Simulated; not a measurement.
# Resistivity from frozen vibrations: Ca(111) with 4 thermally displaced layers, 2x2

Aim: the resistivity of Ca at 800 K from frozen thermal displacements between perfect leads.

Method: plane-wave DFT, PBE, PAW files; ballistic transport by layer matching (Landauer), zero bias; PAW set soft_1.

### 1. The starting structure

The cell holds 40 atoms: 40 Ca. Its edges and angles: a = 7.903 Å, b = 7.903 Å, c = 32.345 Å, α = 93.5°, β = 86.5°, γ = 120.0°. It derives from Ca. Regions: lead, 24 atoms (24 Ca); scattering region, 16 atoms (16 Ca). The structure is stacked along c, and the current runs across the ab planes.

### 2. With 4 displaced layers

Each atom of 4 layers is moved at random, by amounts drawn from a normal law 0.2346 Å wide in each direction from the Debye model (230 K) at 800 K. The layers about the cell's end stay perfect and serve as the lead. Disorder leaves little or no symmetry, which makes such runs dear. Energies from -0.05 to 0.05 eV in steps of 0.05 eV are too few for the program's thermal sum, so it prints no conductance; for a metal the transmission near the Fermi level serves, at a fraction of the cost.

File input.yaml:

```yaml
crystal:
  lattice:
    - [7.903191072, 0.0, 0.0]
    - [-3.951595536, 6.8443642393, 0.0]
    - [1.975797768, -1.1407273732, 32.2646424434]
  atoms:
    - { symbol: Ca, position: [0.9916666667, 0.0083333333, 0.05] }
    - { symbol: Ca, position: [0.9916666667, 0.5083333333, 0.05] }
    - { symbol: Ca, position: [0.4916666667, 0.0083333333, 0.05] }
    - { symbol: Ca, position: [0.4916666667, 0.5083333333, 0.05] }
    - { symbol: Ca, position: [0.1416666667, 0.3583333333, 0.15] }
    - { symbol: Ca, position: [0.1416666667, 0.8583333333, 0.15] }
    - { symbol: Ca, position: [0.6416666667, 0.3583333333, 0.15] }
    - { symbol: Ca, position: [0.6416666667, 0.8583333333, 0.15] }
    - { symbol: Ca, position: [0.2916666667, 0.2083333333, 0.25] }
    - { symbol: Ca, position: [0.2916666667, 0.7083333333, 0.25] }
    - { symbol: Ca, position: [0.7916666667, 0.2083333333, 0.25] }
    - { symbol: Ca, position: [0.7916666667, 0.7083333333, 0.25] }
    - { symbol: Ca, position: [0.9423587387, 0.054581326, 0.3546566248] }
    - { symbol: Ca, position: [0.9351618905, 0.5404105879, 0.3526292207] }
    - { symbol: Ca, position: [0.4974593939, 0.089943261, 0.3448830183] }
    - { symbol: Ca, position: [0.3933713721, 0.5370196573, 0.3503004884] }
    - { symbol: Ca, position: [0.0204095683, 0.3993240165, 0.4409407642] }
    - { symbol: Ca, position: [0.0609853427, 0.8892946491, 0.4477001264] }
    - { symbol: Ca, position: [0.6219083875, 0.4439114277, 0.449065402] }
    - { symbol: Ca, position: [0.6204030742, 0.8859586735, 0.452555891] }
    - { symbol: Ca, position: [0.2709979097, 0.2606547407, 0.5445938873] }
    - { symbol: Ca, position: [0.2061942611, 0.7429108739, 0.5516010772] }
    - { symbol: Ca, position: [0.7083047513, 0.2509705376, 0.5488422472] }
    - { symbol: Ca, position: [0.7609696023, 0.7661217907, 0.552583977] }
    - { symbol: Ca, position: [0.8690866964, 0.1048406832, 0.6557004224] }
    - { symbol: Ca, position: [0.9125854034, 0.5670114584, 0.6610080038] }
    - { symbol: Ca, position: [0.444688115, 0.1354345507, 0.651922903] }
    - { symbol: Ca, position: [0.4049605074, 0.660684954, 0.6642533801] }
    - { symbol: Ca, position: [0.0416666667, 0.4583333333, 0.75] }
    - { symbol: Ca, position: [0.0416666667, 0.9583333333, 0.75] }
    - { symbol: Ca, position: [0.5416666667, 0.4583333333, 0.75] }
    - { symbol: Ca, position: [0.5416666667, 0.9583333333, 0.75] }
    - { symbol: Ca, position: [0.1916666667, 0.3083333333, 0.85] }
    - { symbol: Ca, position: [0.1916666667, 0.8083333333, 0.85] }
    - { symbol: Ca, position: [0.6916666667, 0.3083333333, 0.85] }
    - { symbol: Ca, position: [0.6916666667, 0.8083333333, 0.85] }
    - { symbol: Ca, position: [0.8416666667, 0.1583333333, 0.95] }
    - { symbol: Ca, position: [0.8416666667, 0.6583333333, 0.95] }
    - { symbol: Ca, position: [0.3416666667, 0.1583333333, 0.95] }
    - { symbol: Ca, position: [0.3416666667, 0.6583333333, 0.95] }
kpoints:
  mp_grid: { grid: [3, 3, 1] }
hamiltonian:
  xc: pbe
  pseudopotentials: { kind: paw, paw: { folder: soft_1 } }
scf:
  occupations: { method: fermi_dirac, width: 0.1 }
output:
  transmission: { leads: [[0, 4]], kmesh: [6, 6], e_range: [-0.05, 0.05], de: 0.05 }
  write_potential: true
  write_density: true
  volumetric_format: npy
  elf: true
```

On the command line:

```bash
$ dft run input.yaml --threads 4 --pin off --max-ram 15360MiB --backend cpu --events-out ev --progress --plain --runs-dir out
```

Numbers of over 12 decimals in the logs are rounded to 6 here.

The log of the run:

```text
Engine: dft, aarch64-unknown-linux-gnu
Pseudopotentials: kind: paw
Pseudopotential: Ca, paw, valence charge 10, recommended cutoff 420 eV (normal), soft_1/Ca.paw
Functional definition: PBE
  parameter kappa = 0.804
  parameter beta = 0.066725
  exchange = pbe_x(kappa = kappa, mu = beta*pi^2/3)
  correlation = pbe_c(beta = beta)
Crystal: 40 atoms, lattice volume = 1745.269 Å³
Basis set: ecut = 420 eV, 34081 PW (Γ)
Bands: 240, of which v1, the nominal top of the filled ones, is band 200 counted from 1 (199 counted from 0)
Symmetry: 1 space group operations
Space group: P1 (ITA 1), of the structure as read, at distance tolerance 1.2e-4 Å
k-points: 5 of 9 (time reversal used)
Non-local potential: Ca, projectors of the file, l = 0: 3, l = 1: 2, l = 2: 2
PAW form: soft (Blöchl's): semilocal exchange-correlation on the pseudo side does not see the compensation charge
PAW one-centre angular grid: Ca, 110 points (default); XC on 64 Gauss nodes
Initial density: superposition of atomic densities (chi_scale 0.1, normalization cell)
Initial wavefunctions: pseudopotential atomic-orbital guess
Functional: x = pbe(κ = 0.804, μ = 0.219515), c = pbe(β = 0.066725)
SCF iter   1: F=—  HF=-72673.668031 eV  |F-HF|=—  |Δ(HF+E_count)|=         —  Δρ=1.00e-2  dr2=1.62e1  ethr=3.10e-3  ⟨swp⟩=13.0  Hψ=6240  notcnv=0
preconditioner: auto → Kerker (q_TF=auto, 2.134 Å⁻¹)  [metal: Δε(μ)=0.006 eV  Ē_g=1.919 eV  σ=0.100 eV  W_gap=0.02  n_scr=292 (ndim 8)  ℏωp=8.0 eV  f_vac=0.000  D(μ)=57.04/eV (n_scr^D=380)]
SCF iter   2: F=—  HF=-72672.919968 eV  |F-HF|=—  |Δ(HF+E_count)|=   7.48e-1  Δρ=5.77e-3  dr2=3.43e0  ethr=3.10e-3  ⟨swp⟩=2.2  Hψ=1401  notcnv=0
SCF iter   3: F=—  HF=-72672.727747 eV  |F-HF|=—  |Δ(HF+E_count)|=   1.92e-1  Δρ=2.53e-3  dr2=8.30e-1  ethr=8.59e-4  ⟨swp⟩=2.2  Hψ=1402  notcnv=0
SCF iter   4: F=—  HF=-72672.718454 eV  |F-HF|=—  |Δ(HF+E_count)|=   9.29e-3  Δρ=1.27e-3  dr2=2.95e-1  ethr=2.07e-4  ⟨swp⟩=1.2  Hψ=1201  notcnv=0
SCF iter   5: F=—  HF=-72672.710235 eV  |F-HF|=—  |Δ(HF+E_count)|=   8.22e-3  Δρ=3.44e-4  dr2=8.00e-3  ethr=7.37e-5  ⟨swp⟩=2.4  Hψ=1567  notcnv=0
SCF iter   6: F=—  HF=-72672.711302 eV  |F-HF|=—  |Δ(HF+E_count)|=   1.07e-3  Δρ=8.20e-5  dr2=9.97e-4  ethr=2.00e-6  ⟨swp⟩=3.4  Hψ=1762  notcnv=0
SCF iter   7: F=—  HF=-72672.711300 eV  |F-HF|=—  |Δ(HF+E_count)|=   2.85e-6  Δρ=3.50e-5  dr2=9.81e-5  ethr=2.49e-7  ⟨swp⟩=2.2  Hψ=1514  notcnv=0
SCF iter   8: F=—  HF=-72672.712946 eV  |F-HF|=—  |Δ(HF+E_count)|=   1.65e-3  Δρ=1.05e-5  dr2=1.24e-5  ethr=2.45e-8  ⟨swp⟩=3.2  Hψ=2453  notcnv=0
SCF iter   9: F=—  HF=-72672.712946 eV  |F-HF|=—  |Δ(HF+E_count)|=   3.34e-7  Δρ=3.47e-6  dr2=5.88e-7  ethr=3.10e-9  ⟨swp⟩=2.8  Hψ=1497  notcnv=0
SCF iter  10: F=-72672.712946 eV  HF=-72672.712946 eV  |F-HF|=4.32e-8  |Δ(HF+E_count)|=  2.47e-10  Δρ=1.06e-6  dr2=7.89e-8  ethr=2.50e-11  ⟨swp⟩=10.4  Hψ=3603  notcnv=0
SCF 1 converged in 10 iterations: F = -72672.712946 eV  dr2 = 7.89e-8
  greatest PAW one-centre occupation: 0.996 electrons in one spin orbital (limit 2), on the Ca atom at site 25 (counted from 0), in its partial waves of l = 0
transmission: 90 of 900 steps passed
transmission: 180 of 900 steps passed
[...]
transmission: 900 of 900 steps passed
SCF converged after 10 iterations
Free energy (F): -72672.712946 eV
Harris-Foulkes:  -72672.712946 eV  (|F-HF|=4.32e-8)
Internal energy: -72670.833412 eV  (E = F + TS)
E sigma→0 (E₀):  -72671.773179 eV
Entropy (-TS):   -1.879534 eV (-46.988 meV/atom)
Fermi energy:    4.735251 eV
--- Per-component energies (eV) ---
  E_band       = -7113.141359
  E_kinetic    = 10061.011739
  E_local      = -34872.718579  (includes V_loc(G=0)·N_el)
  E_nonlocal   = 3610.365450
  E_hartree    = 11624.779031
  E_xc         = -5057.796727
  E_vxc        = -6273.338633  (∫ρ·V_xc dr)
  E_paw        = -34610.487248  (= ΣΔE_a)
  E_vpaw       = -2888.019668  (= ΣTr[D̂ρ^β])
  E_aug_tail   = -0.000210  (compensation charges beyond the density's cutoff)
  E_ewald      = -23425.986868
  E_smearing   = -1.879534  (= −TS)
  E_closure    = -0.000000  (closes the sum)
  Σ components = -72672.712946   (vs F -72672.712946, Δ=0.00e0)
--- Band table (eV; the first three rows and the last of 5) ---
  k-point 0: bands = [... 196 lower, 4.2715, 4.2798, 4.2899, 4.3036, 4.5240, 4.5599, 4.5714, 4.5777, ... 36 higher]
  k-point 1: bands = [... 196 lower, 4.6837, 4.7175, 4.7395, 4.7505, 4.7661, 4.7743, 4.7961, 4.8036, ... 36 higher]
  k-point 2: bands = [... 196 lower, 4.6869, 4.7200, 4.7389, 4.7586, 4.7680, 4.7777, 4.8154, 4.8309, ... 36 higher]
  k-point 4: bands = [... 196 lower, 4.7052, 4.7365, 4.7406, 4.7516, 4.7694, 4.7830, 4.7959, 4.8823, ... 36 higher]
--- Transmission ---
  basis      : 475 plane waves across, 45 finite elements along
  points     : 20, standing for a mesh of 6 x 6
  energies   : 3 from -0.050000 to 0.050000 eV about the Fermi level, 0.050000 eV apart; the leads are filled to 0.000000 eV, and channels, transmission and decay are at 0.000000 eV
  crystal 0  : Ca4, at the sites [0, 4], period 3.2265 Å, over 19.36 Å; its Hamiltonian steps by up to 2.2 meV
    offset         : up to 0.0000 Å between an atom of the period and one for which it stands
    channels       : 4.111111e0 a spin
    conductance    : none, the energies end too early or step too widely for 300 K: set another output.transmission.e_range or a lower de, or, where they end at an eighth of basis.ecutwfc, a higher one
    slowest decay  : 0.0057 /Å at (0.3333, 0.3333)
  junction   : crystal 0 to crystal 0, 3.23 to 32.26 Å
    transmission   : 2.782258e0 a spin
    conductance    : none, the energies end too early or step too widely for 300 K: set another output.transmission.e_range or a lower de, or, where they end at an eighth of basis.ecutwfc, a higher one
```

It took 17 min on 4 threads of Arm Neoverse V2, shared host; peak memory 6.9 GiB.

This step gave:

* free energy: -72672.7129 eV
* energy at zero smearing: -72671.7732 eV
* Fermi energy: 4.735 eV
* cell area: 54.09 Å²
* transmission per spin nearest the Fermi level: 2.782
* open channels per spin nearest the Fermi level: 4.111
* step of the lead's potential: 2.2 meV

Per spin. Table of transmission, zone mean by energy, zero at the Fermi level:

```csv
energy (eV),"transmission, zone mean"
-0.0500,3.38
0.0000,2.78
0.0500,2.67
```

Per spin. Table of open channels, zone mean, lead by energy, zero at the Fermi level:

```csv
energy (eV),"open channels, zone mean, lead"
-0.0500,4.44
0.0000,4.11
0.0500,3.94
```

Transmission over k1 and k2. At 0.0000 eV from the Fermi level.

Values, 6 rows by 6 columns:
```
3.11 2.46 3.35 2.07 2.95 0.00
2.99 3.42 2.65 2.60 3.34 2.92
3.71 2.67 2.90 3.35 2.90 2.67
2.99 2.92 3.34 2.60 2.65 3.42
3.11 0.00 2.95 2.07 3.35 2.46
3.67 2.62 2.85 3.63 2.85 2.62
```
Columns: k1 (b1) from -0.5 to 0.333; rows upwards: k2 (b2) from -0.5 to 0.333.

Open channels over k1 and k2. At 0.0000 eV from the Fermi level.

Ten even steps from '_' (0.00) to '@' (5.00):
```
@@%%%%%%@@__
@@%%%%%%%%@@
%%%%%%%%%%%%
@@@@%%%%%%%%
@@__@@%%%%%%
%%@@@@%%@@@@
```
Columns: k1 (b1) from -0.5 to 0.333; rows upwards: k2 (b2) from -0.5 to 0.333.

Valence density in the cb plane at fractional x = 0.020, with atoms of Ca within 0.2 Å of it. It is the smooth field of the valence electrons, not physical close to the nuclei.

Ten steps, logarithmic in the rise over the least value, from '0' (0.0 e/Å³) to '9' (6.4 e/Å³), each cell a mean:
```
00000001222100024664200000000000000000000269
00000000000000137887310000000000000000000268
00000000000000148997410000000000000000000146
00000000000000147886310000000000000000000023
00000000000000124664100000000000000000000001
00000000111000012221000000110000000222100000
00000001344210111110000001111000002454310000
00000013676411111100000001111000013566311000
00000014787421111110000000110000013565311112
00000014676411112321000000000000001343211136
00000012443211146763100000000000000111111258
00000001111111368985200000000000000001111369
00000000011111379996200000000000000000011258
00000000001111368974100000000000000000000135
00000000001111145652000000000000000011000011
00000000111110112210000000000000001121100000
00000001233210000000000000000000001232100000
00000013566410000000000000000000001332100000
00000014787520000000000000000000001221000001
00000014687520000000000000000000000000000024
00000002555310001221000000000000000000000147
```
Columns run along c (16.0 Å, from fractional 0.25 to 0.75 of the cell), rows up along b (7.9 Å). Atoms in or near the plane, at fractional coordinates: Ca at (0.44, 0.40).

ELF in the cb plane at fractional x = 0.020, with atoms of Ca within 0.2 Å of it. It is the smooth field of the valence electrons, not physical close to the nuclei.

Values, 11 rows by 16 columns, each cell a mean:
```
0.37 0.54 0.22 0.12 0.19 0.22 0.73 0.28 0.47 0.45 0.51 0.57 0.42 0.38 0.21 0.63
0.21 0.54 0.49 0.31 0.37 0.34 0.84 0.38 0.44 0.41 0.47 0.57 0.41 0.30 0.25 0.35
0.26 0.54 0.34 0.11 0.27 0.19 0.46 0.20 0.51 0.22 0.24 0.50 0.16 0.09 0.25 0.24
0.41 0.48 0.17 0.49 0.19 0.47 0.26 0.48 0.49 0.10 0.11 0.34 0.21 0.56 0.20 0.43
0.40 0.40 0.29 0.82 0.26 0.35 0.19 0.39 0.49 0.11 0.16 0.38 0.24 0.56 0.17 0.19
0.40 0.47 0.16 0.39 0.15 0.30 0.65 0.20 0.49 0.32 0.42 0.53 0.18 0.16 0.22 0.55
0.25 0.55 0.41 0.28 0.34 0.54 0.82 0.27 0.42 0.45 0.52 0.57 0.46 0.46 0.37 0.55
0.19 0.55 0.56 0.40 0.40 0.32 0.62 0.17 0.44 0.41 0.47 0.47 0.19 0.16 0.37 0.16
0.31 0.52 0.22 0.24 0.17 0.24 0.16 0.37 0.48 0.30 0.37 0.31 0.11 0.17 0.30 0.40
0.38 0.43 0.24 0.81 0.29 0.49 0.45 0.52 0.52 0.27 0.36 0.32 0.10 0.14 0.29 0.23
0.41 0.44 0.21 0.71 0.22 0.29 0.14 0.23 0.55 0.42 0.48 0.49 0.16 0.13 0.24 0.37
```
Columns run along c (16.0 Å, from fractional 0.25 to 0.75 of the cell), rows up along b (7.9 Å). Atoms in or near the plane, at fractional coordinates: Ca at (0.44, 0.40).

Electrostatic potential energy in the cb plane at fractional x = 0.020, with atoms of Ca within 0.2 Å of it. With pseudopotentials it is smooth inside the atoms' cores, unlike the true potential.

Values in eV, 11 rows by 16 columns, each cell a mean:
```
  6   7   5   1   4  -2 -23  -4   6   6   7   8   7   7   5 -20
  5   7   7   6   6  -7 -33  -8   6   6   6   8   7   7   5  -8
  5   7   6   4   5   1 -11   2   7   4   5   7   5   2   5   4
  6   7   1 -10   2   6   4   7   7   2   3   6  -1 -12   3   6
  6   6  -4 -28  -2   4   3   6   7   3   4   6  -2 -13   2   0
  6   7   1  -8   2  -6 -20   1   7   6   6   7   4   1   4 -17
  6   7   6   5   5 -17 -33  -3   7   7   7   8   7   6   5 -16
  5   8   7   6   5  -6 -17   2   7   7   7   8   5   4   6   1
  6   7   4  -3   3   4   4   7   8   6   7   7   1  -1   5   6
  6   7  -2 -27  -4   6   6   7   7   6   6   6   1   0   5   4
  6   7  -1 -21  -1   5   2   5   7   6   7   7   5   5   5  -8
```
Columns run along c (16.0 Å, from fractional 0.25 to 0.75 of the cell; values clipped at the 3rd and 97th percentile), rows up along b (7.9 Å). Atoms in or near the plane, at fractional coordinates: Ca at (0.44, 0.40).

Over the solved energies the transmission per spin lies between 2.67 and 3.38, out of 4.17 channels of the lead on average (up to 4.44).

(Continued in part 2 of 2.)

[Logs are printed without paths, hosts, clocks, repeated set-up lines and the standing remarks that a program may print on its own settings, such as how far it seeks lower states.]

[Hosts, paths, dates, database ids (printed as entryN), source tags and the programs' standing remarks are cut or masked in the printed files.]
